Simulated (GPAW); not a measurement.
```cif
data_zr7tic8
_symmetry_space_group_name_H-M 'P 1'
_symmetry_Int_Tables_number 1
_cell_length_a 6.5810
_cell_length_b 6.5810
_cell_length_c 6.5810
_cell_angle_alpha 60.000
_cell_angle_beta 60.000
_cell_angle_gamma 60.000
_cell_volume 201.54
loop_
_atom_site_label
_atom_site_type_symbol
_atom_site_fract_x
_atom_site_fract_y
_atom_site_fract_z
_atom_site_occupancy
Zr1 Zr 0.99928 0.00017 0.00047 1
C2 C 0.74498 0.25457 0.25498 1
Zr3 Zr 0.99938 0.00011 0.50048 1
C4 C 0.74459 0.25487 0.74566 1
Zr5 Zr 0.99947 0.50014 0.00047 1
C6 C 0.74484 0.74555 0.25507 1
Zr7 Zr 0.99939 0.50013 0.50045 1
C8 C 0.74951 0.75000 0.75058 1
Zr9 Zr 0.49938 0.00015 0.00042 1
C10 C 0.24940 0.25010 0.25045 1
Zr11 Zr 0.49932 0.00018 0.50047 1
C12 C 0.25381 0.25437 0.74617 1
Zr13 Zr 0.49931 0.50015 0.00050 1
C14 C 0.25347 0.74613 0.25449 1
Ti15 Ti 0.49984 0.49983 0.50074 1
C16 C 0.25386 0.74567 0.74604 1
_calc_subject 'C K-edge XANES of rock-salt (TiC)₁₋ₓ(ZrC)ₓ at x = 0.875'
_calc_method 'X-ray absorption from dipole matrix elements to empty bands, plane-wave PAW PBE (and 2 further levels or steps)'
_calc_program 'GPAW 26.7.0'
_calc_settings_of_one_run 'absorber element C, edge K, core hole XCH, cutoff 500 eV, 4×4×4 k-mesh, smearing width 0.1 eV, charge keyword -1 e, hole distance 6.581 Å, k mesh spectrum 6×6×6, empty bands 145, core width tabulated 0.0868 eV'
_calc_cost '6 runs, 32 min in all on 4 MPI ranks of INTEL XEON PLATINUM 8581C at 2.30GHz (Emerald Rapids), shared host (the runs of this entry)'
_calc_absorber_and_edge 'C K, atom 2 of the ground-state input (counted from 1)'
_calc_surroundings '1 Ti at 2.28 Å, 4 Zr at 2.33 Å and 1 Zr at 2.37 Å (distorted octahedral)'
_calc_highest_intensity_below_16_ev '4.1 eV above the zero, height 1.86'
_calc_photon_energy_of_the_zero_with_the_added_terms '281.2 eV (raw 287.9 eV; uncertain by a few eV)'
```

[Logs are printed without paths, hosts, clocks, repeated set-up lines and the standing remarks that a program may print on its own settings, such as how far it seeks lower states.]

[Hosts, paths, dates, database ids (printed as entryN), source tags and the programs' standing remarks are cut or masked in the printed files.]

[Lists of maxima count a maximum above −3 eV only where it reaches 4 % of the highest in the window and stands out from its surroundings by 2 % of it (1.5 % where it reaches 55 %); shoulders and weaker maxima are passed over, and of the rest the first, up to two pre-edge ones and the few strongest are named.]
